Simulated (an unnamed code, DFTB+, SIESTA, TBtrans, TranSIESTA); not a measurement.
# 1,7-heptanediamine between two Ag chains: electron transport, part 2 of 5

A study of how the conductance of 1,7-heptanediamine between two Ag chains changes with the level of theory. The current runs along the third cell vector; the first and last atoms are layers of the leads.

SIESTA 5.4.2, TranSIESTA 5.4.2, TBtrans 5.4.2, the unnamed code and DFTB+ 25.1; PBE, numerical atomic orbitals (DZP), PseudoDojo norm-conserving files converted to PSML; other levels are named step by step (the session's first sound run).

So far. Step 2 (Bulk run of the lead): SIESTA lists orbital radii in bohr. The longest on the lead's atoms, 6.90 bohr, is 3.65 Å, so two such orbitals overlap up to 7.30 Å; the nearest atoms of layers two apart are 10.64 Å apart. The projectors of the pseudopotentials let the Hamiltonian reach a little farther than the overlap. Step 3 (Self-consistent junction, 0 V): The open region is not held to a fixed charge; it ends 0.23 electron under neutrality, which is much: levels can be shifted.

**4. Transmission at zero bias, case PBE, DZP**

This step: PBE, numerical atomic orbitals (DZP), PseudoDojo norm-conserving files converted to PSML; open system by non-equilibrium Green functions (TBtrans 5.4.2).

With the Hamiltonian fixed, the transmission follows on an energy grid along the real axis; no further self-consistency is needed.

Input file TBT.fdf:

```
TS.Voltage 0 eV
%block TBT.k
  1 0 0 0.0
  0 1 0 0.0
  0 0 1 0.0
%endblock TBT.k
%block TBT.Contour.line
  from -2.0125 eV to 2.0125 eV
  delta 0.025 eV
  method mid-rule
%endblock TBT.Contour.line
TBT.T.Bulk true
TBT.DOS.Gf true
TBT.T.Eig 3
TBT.Elecs.Eta 0.0001 eV
TBT.DOS.A true
TBT.Current.Orb true
%include DEV.fdf
```

Run with:

```bash
> OMP_NUM_THREADS=1 mpirun -n 2 tbtrans TBT.fdf > dzp.tbt0.out
```

Numbers of over 12 decimals in the logs are rounded to 6 here.

The log of the run:

```text
[set-up: chosen lines alone; mixer, timer, moment and ruler lines and repeats of a warning are left out throughout]
                           *  WELCOME TO TBtrans  *
reinit: Reading from file TBT.fdf
reinit: System Label: DEV
tbt: Number of transport k-points = 1
tbt: Electronic temperature (reference)             =  300.0000 K
tbt: No applied bias
tbt:           >> Electrodes <<
tbt: >> Left
tbt:   Chemical shift                               =    0.000000 eV
tbt:   Electronic temperature                       =  300.000000 K
tbt:   Electrode self-energy imaginary Eta          =  0.1000E-03 eV
tbt: >> Right
tbt:   Chemical shift                               =    0.000000 eV
tbt:   Electronic temperature                       =  300.000000 K
tbt:   Electrode self-energy imaginary Eta          =  0.1000E-03 eV
ts:              >> TBtrans contour <<
 Left principal cell is perfect!
 Right principal cell is perfect!
Region (31): [A]-device
  [ 4 -- 34 ]
  [ 1 -- 3 ]
  [ 4 -- 6 ]
  [ 35 -- 37 ]
  [ 32 -- 34 ]
Region (5): [TRI] device region
tbt: Estimated file size of DEV.TBT.nc: 25.957 MB
[...]
Currents (ensure entire Fermi function window):
Left -> Right, V [V] / I [A]:  0.00000     V /  0.00000     A
Left -> Right, V [V] / P [W]:  0.00000     V /  0.00000     W
```

This step gave:

* transmission at the Fermi level: 4.95e-6
* open channels of the lead: 0.9997
* conductance: 4.95e-6 G₀
* thermopower: 7.497 μV/K

One spin; set to 0 where a lead has no channel. Transmission against energy, zero at the Fermi level:

```csv
energy (eV),transmission
-2.000,4.7e-6
-1.800,2.2e-6
-1.600,7.9e-7
-1.400,0
-1.200,0
-1.075,2.3e-5
-1.000,1.2e-5
-0.800,7.4e-6
-0.600,6.7e-6
-0.400,6.4e-6
-0.200,5.9e-6
0.000,5.0e-6
0.200,3.9e-6
0.400,2.9e-6
0.600,2.0e-6
0.800,1.4e-6
1.000,9.9e-7
1.200,7.2e-7
1.400,5.9e-7
1.600,5.9e-7
1.800,8.1e-7
2.000,1.5e-6
```

Mulliken DOS an atom, one spin over height of the atomic layer and energy from the Fermi level.

log10 of the mean of each cell in states/eV. Values, 12 rows by 13 columns:
```
-1.0 -1.1 -2.1 -2.8 -2.9 -3.9 -4.7 -3.9 -2.9 -2.8 -2.1 -1.1 -1.0
-1.0 -1.1 -2.1 -2.8 -3.2 -3.9 -4.8 -3.9 -3.2 -2.8 -2.1 -1.1 -1.0
-1.1 -1.1 -2.0 -2.8 -3.4 -3.9 -4.7 -3.9 -3.4 -2.8 -2.0 -1.1 -1.1
-1.2 -1.1 -2.0 -2.7 -3.6 -3.9 -4.6 -3.9 -3.6 -2.7 -2.0 -1.1 -1.2
-1.2 -1.0 -1.9 -2.7 -3.8 -3.9 -4.5 -3.9 -3.8 -2.7 -1.9 -1.0 -1.2
-1.1 -0.9 -1.9 -2.6 -4.0 -3.9 -4.4 -3.9 -4.0 -2.6 -1.9 -0.9 -1.1
-0.8 -0.9 -1.8 -2.6 -4.1 -3.9 -4.3 -3.9 -4.1 -2.6 -1.8 -0.9 -0.8
-0.5 -0.9 -1.8 -2.5 -4.1 -3.9 -4.3 -3.9 -4.1 -2.5 -1.8 -0.9 -0.5
-0.1 -0.9 -1.7 -2.5 -4.0 -3.9 -4.2 -3.9 -4.0 -2.5 -1.7 -0.9 -0.1
-0.2 -1.2 -1.9 -2.7 -4.2 -4.1 -4.4 -4.1 -4.2 -2.7 -1.9 -1.2 -0.2
-0.4 -1.6 -2.8 -3.4 -4.4 -4.8 -4.9 -4.8 -4.4 -3.4 -2.8 -1.6 -0.4
 0.3 -0.8 -2.1 -2.8 -3.6 -4.1 -4.5 -4.1 -3.6 -2.8 -2.1 -0.8  0.3
```
Columns: height of the atomic layer (Å) from 9.31 to 26.9 (not evenly spaced); rows upwards: energy from the Fermi level (eV) from -2 to 2.

One spin. The open channels of the lead by energy, zero at the Fermi level:

```csv
energy (eV),open channels of the lead
-2.000,3.00
-1.800,3.00
-1.600,0.999
-1.400,7.3e-8
-1.200,1.5e-8
-1.000,0.999
-0.800,0.999
-0.600,0.999
-0.400,1.000
-0.200,1.000
0.000,1.000
0.200,1.000
0.400,1.000
0.600,1.000
0.800,1.000
1.000,1.000
1.200,1.000
1.400,1.000
1.600,1.000
1.800,1.000
2.000,1.000
```

One spin; device region. The density of states, device by energy, zero at the Fermi level; read off at these points:

```csv
energy (eV),"density of states, device (states/eV)"
-2.00,5.12
-1.90,5.09
-1.80,4.83
-1.70,4.02
-1.60,1.24
-1.50,0.743
-1.40,4.9e-4
-1.30,3.2e-4
-1.20,5.3e-4
-1.10,4.49
-1.08,4.80
-1.00,3.12
-0.90,2.26
-0.80,1.82
-0.70,1.54
-0.60,1.34
-0.50,1.18
-0.40,1.06
-0.30,0.953
-0.20,0.868
-0.10,0.799
0.00,0.742
0.10,0.695
0.20,0.658
0.30,0.627
0.40,0.603
0.50,0.584
0.60,0.569
0.70,0.557
0.80,0.548
0.90,0.541
1.00,0.536
1.10,0.532
1.20,0.530
1.30,0.530
1.40,0.531
1.50,0.533
1.60,0.538
1.70,0.544
1.80,0.553
1.90,0.565
2.00,0.581
```

The eigenchannel transmission by energy, zero at the Fermi level:

```csv
energy (eV),channel 1,channel 2,channel 3
-2.000,4.6e-6,1.4e-8,5.7e-9
-1.900,3.2e-6,1.5e-8,3.4e-9
-1.800,2.2e-6,1.4e-8,1.9e-9
-1.700,1.4e-6,9.3e-9,7.3e-10
-1.600,7.9e-7,3.9e-15,2.3e-16
-1.500,2.7e-7,6.4e-17,7.6e-18
-1.400,1.8e-14,1.0e-17,5.6e-18
-1.300,3.5e-15,5.9e-18,2.6e-18
-1.200,4.8e-14,1.7e-18,1.1e-18
-1.100,1.8e-5,1.7e-18,1.1e-18
-1.000,1.2e-5,1.1e-18,1.1e-18
-0.900,8.5e-6,1.7e-18,1.3e-18
-0.800,7.4e-6,1.1e-18,8.7e-19
-0.700,6.9e-6,1.3e-18,1.1e-18
-0.600,6.7e-6,1.5e-18,6.5e-19
-0.500,6.6e-6,1.1e-18,8.7e-19
-0.400,6.4e-6,8.7e-19,8.7e-19
-0.300,6.2e-6,8.7e-19,8.7e-19
-0.200,5.9e-6,1.5e-18,1.1e-18
-0.100,5.4e-6,1.1e-18,8.7e-19
0.000,5.0e-6,1.3e-18,1.3e-18
0.100,4.4e-6,1.3e-18,1.1e-18
0.200,3.9e-6,1.1e-18,8.7e-19
0.300,3.4e-6,1.1e-18,1.1e-18
0.400,2.9e-6,8.7e-19,8.7e-19
0.500,2.4e-6,1.5e-18,8.7e-19
0.600,2.0e-6,1.1e-18,8.7e-19
0.700,1.7e-6,1.1e-18,8.7e-19
0.800,1.4e-6,1.1e-18,8.7e-19
0.900,1.2e-6,1.5e-18,1.1e-18
1.000,9.9e-7,1.1e-18,1.1e-18
1.100,8.4e-7,1.3e-18,6.5e-19
1.200,7.2e-7,8.7e-19,6.5e-19
1.300,6.4e-7,1.3e-18,1.1e-18
1.400,5.9e-7,1.1e-18,1.1e-18
1.500,5.7e-7,2.0e-18,1.3e-18
1.600,5.9e-7,4.3e-18,1.3e-18
1.700,6.7e-7,8.5e-18,1.1e-18
1.800,8.1e-7,1.5e-17,1.7e-18
1.900,1.1e-6,2.7e-17,1.3e-18
2.000,1.5e-6,4.7e-17,1.7e-18
```

The conductance is 4.9e-6 G0. At the Fermi level one eigenchannel carries it, with T = 5.0e-6. The thermopower is positive, since T(E) falls through the Fermi level. By hand: With G0 = 2e²/h = 77.48 µS, G = 4.9e-6 × 77.48 µS = 3.8e-4 µS, a resistance of 2.61 GΩ. Mott's formula S = −(π²k²T/3e) d ln T/dE has the factor 7.33 µV/K × eV at 300 K; T(−0.05 eV) = 5.20e-6 and T(+0.05 eV) = 4.69e-6 give a slope of -1.03 per eV and S ≈ 7.55 µV/K, against 7.50 from the full integral.

**5. The same cell by plane waves**

This step: PBE, plane waves with PAW; transmission by layers (unnamed code).

Plane waves have no basis tied to the atoms, so this run checks the orbital bases from outside. It uses PAW potentials and a periodic cell whose end atoms stand for the leads. Level: PBE, plane waves with PAW; transmission by layers.

Input file input.yaml:

```yaml
crystal:
  lattice:
    - [11.0906808557, 0.0, 0.0]
    - [0.0, 12.0765917155, 0.0]
    - [0.0, 0.0, 36.2039205252]
  atoms:
    - { symbol: Ag, position: [0.5, 0.5, 0.0367363529] }
    - { symbol: Ag, position: [0.5, 0.5, 0.1102090586] }
    - { symbol: Ag, position: [0.5, 0.5, 0.1836817644] }
    - { symbol: Ag, position: [0.5, 0.5, 0.2571544701] }
    - { symbol: Ag, position: [0.5, 0.5, 0.3306271759] }
    - { symbol: H, position: [0.61118775, 0.351811956, 0.33958877] }
    - { symbol: H, position: [0.493466968, 0.307346863, 0.3621544271] }
    - { symbol: "N", position: [0.559977969, 0.365573597, 0.3625061081] }
    - { symbol: H, position: [0.675668942, 0.269116036, 0.3949641751] }
    - { symbol: H, position: [0.706782799, 0.412825658, 0.3950578809] }
    - { symbol: C, position: [0.634129185, 0.351410109, 0.395422521] }
    - { symbol: C, position: [0.557603462, 0.365341817, 0.4302010794] }
    - { symbol: H, position: [0.515410515, 0.4475357, 0.4302650624] }
    - { symbol: H, position: [0.484467171, 0.304136994, 0.4303064977] }
    - { symbol: H, position: [0.706961183, 0.412711651, 0.4651106612] }
    - { symbol: C, position: [0.633911822, 0.351488472, 0.4651107009] }
    - { symbol: H, position: [0.676065445, 0.269329059, 0.4651140734] }
    - { symbol: H, position: [0.484544415, 0.304153015, 0.4999999687] }
    - { symbol: C, position: [0.557601152, 0.365365712, 0.4999999915] }
    - { symbol: H, position: [0.515454921, 0.447525702, 0.500000002] }
    - { symbol: H, position: [0.676065363, 0.269328937, 0.5348858881] }
    - { symbol: C, position: [0.633911652, 0.351488315, 0.5348893055] }
    - { symbol: H, position: [0.706960935, 0.412711574, 0.5348894213] }
    - { symbol: H, position: [0.484467035, 0.304136281, 0.5696934461] }
    - { symbol: H, position: [0.515409821, 0.447535069, 0.5697349215] }
    - { symbol: C, position: [0.557603101, 0.365341333, 0.5697989045] }
    - { symbol: C, position: [0.634128726, 0.351409758, 0.6045774921] }
    - { symbol: H, position: [0.706782385, 0.412825256, 0.6049421106] }
    - { symbol: H, position: [0.675668416, 0.269115664, 0.6050358925] }
    - { symbol: "N", position: [0.559977459, 0.365573422, 0.6374938836] }
    - { symbol: H, position: [0.49346617, 0.307346943, 0.6378455175] }
    - { symbol: H, position: [0.611187051, 0.351811593, 0.660411243] }
    - { symbol: Ag, position: [0.5, 0.5, 0.6693728241] }
    - { symbol: Ag, position: [0.5, 0.5, 0.7428455299] }
    - { symbol: Ag, position: [0.5, 0.5, 0.8163182356] }
    - { symbol: Ag, position: [0.5, 0.5, 0.8897909414] }
    - { symbol: Ag, position: [0.5, 0.5, 0.9632636471] }
kpoints:
  mp_grid: { grid: [1, 1, 3] }
hamiltonian:
  xc: pbe
scf:
  occupations: { method: fermi_dirac, width: 0.05 }
output:
  transmission:
    leads: [[0, 1]]
    e_range: [-2.0, 2.0]
    de: 0.05
    kmesh: [1, 1]
    reduced_basis: true
  write_potential: true
  write_density: true
  volumetric_format: npy
```

Run with:

```bash
> dft run input.yaml --threads 2 --pin off --max-ram 4096MiB --backend cpu --events-out ev --progress --plain --runs-dir out
```

The log of the run:

```text
Warning: the atoms were moved onto the symmetric positions of the space group found under crystal.symmetry.tolerance 1.0e-5 (fractional; no operation is sought that the atoms, as they stand in a round, miss by more than twice it, and no atom is moved by as much as it), and the run uses the moved positions. Before a round's move an operation carried an atom to 1.08e-5 Å from where it should land, the largest such dist [...]
Engine: dft, x86_64-unknown-linux-gnu
Pseudopotentials: kind: paw
Pseudopotential: Ag, paw, valence charge 19, recommended cutoff 420 eV (normal), Ag.paw
Pseudopotential: H, paw, valence charge 1, recommended cutoff 420 eV (normal), H.paw
Pseudopotential: N, paw, valence charge 5, recommended cutoff 420 eV (normal), N.paw
Pseudopotential: C, paw, valence charge 4, recommended cutoff 420 eV (normal), C.paw
Functional definition: PBE
  parameter kappa = 0.804
  parameter beta = 0.066725
  exchange = pbe_x(kappa = kappa, mu = beta*pi^2/3)
  correlation = pbe_c(beta = beta)
Error: memory limit exceeded: the `transmission` phase of `transmission` needs 5.79 GiB against the run's memory maximum of 4.00 GiB; largest carriers: transmission 4.99 GiB, source scf tables 0.49 GiB, unmodelled-tail allowance 0.30 GiB, source scf state 0.01 GiB; the layers of output.transmission grow with the square of the cell's cross-section: a lower cutoff or a narrower output.transmission.e_range takes less, and so, most of all in a narrow cell, does a wider de; where no e_range is typed, a fill by count is planned with a gap of 40 thermal energies
with nothing else changed it takes a maximum of at least 5.79 GiB, with nothing to spare, and 6.37 GiB leaves up to a tenth: --max-ram 6.37GiB where that set the maximum, else more of the term that did, and with no share typed, where 6.37 GiB is over 0.88 of the host's memory or its container's limit, a share of 0.88 or more that holds the maximum too (--max-ram-frac F), where one does; The budget is ten elevenths of [...]
`transmission` follows the SCF: where the deck gives it k-points, a mesh or a band count of its own, those are what to reduce (not on a resume, whose deck is fixed)
```

Wall time 4.1 s (2 threads); peak memory 0.49 GiB.

The program refused the input before any cycle.

The program's message: “Error: memory limit exceeded: the `transmission` phase of `transmission` needs 5.79 GiB against the run's memory maximum of 4.00 GiB; largest carriers: transmission 4.99 GiB, source scf tables 0.49 Gi …”

(Continued in part 3 of 5.)

[Logs are printed without paths, hosts, clocks, repeated set-up lines and the standing remarks that a program may print on its own settings, such as how far it seeks lower states.]

[Hosts, paths, dates, database ids (printed as entryN), source tags and the programs' standing remarks are cut or masked in the printed files.]

[The hand estimate by Mott's formula is printed only where it lies within 25 % of the full integral.]
